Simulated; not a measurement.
## NaSnI3 (model cell, started as cubic perovskite with Sn in the octahedra), mode at Γ of 20.2i cm⁻¹, pattern of space group no. 115: energy from the parent against largest atomic shift, fitted and tested on a withheld row

System: NaSnI3 (model cell, started as cubic perovskite with Sn in the octahedra), mode at Γ of 20.2i cm⁻¹, pattern of space group no. 115, 1 Na, 1 Sn and 3 I in the cell. Cell as run: a = 6.010, b = 6.010, c = 6.010 Å, angles 90.0, 90.0, 90.0°, 5 atoms. From the study “What NaSnI3 (model cell, started as cubic perovskite with Sn in the octahedra) distorts into”.

Method: DFT LDA, scalar-relativistic, plane waves, PAW. Settings shared by all rows: cutoff 420 eV, 6×6×6 k-mesh, Methfessel-Paxton occupations, smearing width 0.15 eV. Each path keeps the symmetry of its pattern, so a lower phase may lie along a pattern not tried. Spin-orbit coupling is left out, which can matter for the heavy elements here. The starting cell was built on a prototype and not taken from a measurement, so the phase need not exist.

Results; the value marked ? is withheld:

| largest atomic shift (Å) | energy from the parent (meV/atom) |
| --- | --- |
| 0 | 0.000 |
| 0.04 | -0.061 |
| 0.08 | ? |
| 0.14 | -0.678 |
| 0.22 | -1.473 |
| 0.32 | -2.483 |
| 0.45 | -2.909 |
| 0.6 | -0.605 |

What energy from the parent should the row at largest atomic shift = 0.08 Å hold? Fit a suitable law to the other rows.

**Law.** Measured from the parent, where it is zero, the energy is expanded in even powers of the amplitude, as for a mode whose two signs are alike. In symbols, E = c2 u² + c4 u⁴ + c6 u⁶, with energy from the parent in meV/atom.

**Fit.** Least squares on 6 rows gives c2 = -36.1471, c4 = 122.972 and c6 = -75.651.

| largest atomic shift (Å) | computed | fit | computed − fit |
| --- | --- | --- | --- |
| 0.04 | -0.061 | -0.0575 | -0.0035 |
| 0.14 | -0.678 | -0.6618 | -0.0162 |
| 0.22 | -1.473 | -1.4700 | -0.0030 |
| 0.32 | -2.483 | -2.4932 | 0.0102 |
| 0.45 | -2.909 | -2.9054 | -0.0036 |
| 0.6 | -0.605 | -0.6054 | 0.0004 |

The quadratic term is negative, so the parent is unstable along this mode; the fit's minimum lies at u = 0.419 Å, 2.97 meV/atom down.

**Prediction.** At largest atomic shift = 0.08 Å the law predicts -0.2263 meV/atom. The computed value is -0.236 meV/atom, 0.0097 below the prediction. The row lies between fitted rows, so this is an interpolation. The miss is about equal to the rms residual of the fit, 0.0082.

Measured cost of this study's runs, whether or not they are used above (LDA, NaSnI3, 5 atoms, cutoff 420 eV):

| run | k-mesh | hardware | runs | wall time |
| --- | --- | --- | --- | --- |
| SCF | 4×4×4 | 8 threads of Arm Neoverse V1, shared host | 1 | 3.2 s |
| cell relaxation | 4×4×4 | 8 threads of Arm Neoverse V1, overloaded host | 1 | 27 s |
| cell relaxation | 6×6×6 | 8 threads of Arm Neoverse V1, overloaded host | 2 | 12 to 21 s each |
| DFPT phonons | 6×6×6 | 8 threads of Arm Neoverse V1, overloaded host | 1 | 2 min |
| SCF | 6×6×6 | 8 threads of Arm Neoverse V1, shared host | 33 | 2.1 to 13 s each |
| cell relaxation | 6×6×6 | 8 threads of Arm Neoverse V1, shared host | 3 | 71 s to 2.6 min each |
| DFPT phonons | 6×6×6 | 8 threads of Arm Neoverse V1, shared host | 3 | 4 to 8 min each |

[Hosts, paths, dates, database ids (printed as entryN), source tags and the programs' standing remarks are cut or masked in the printed files.]
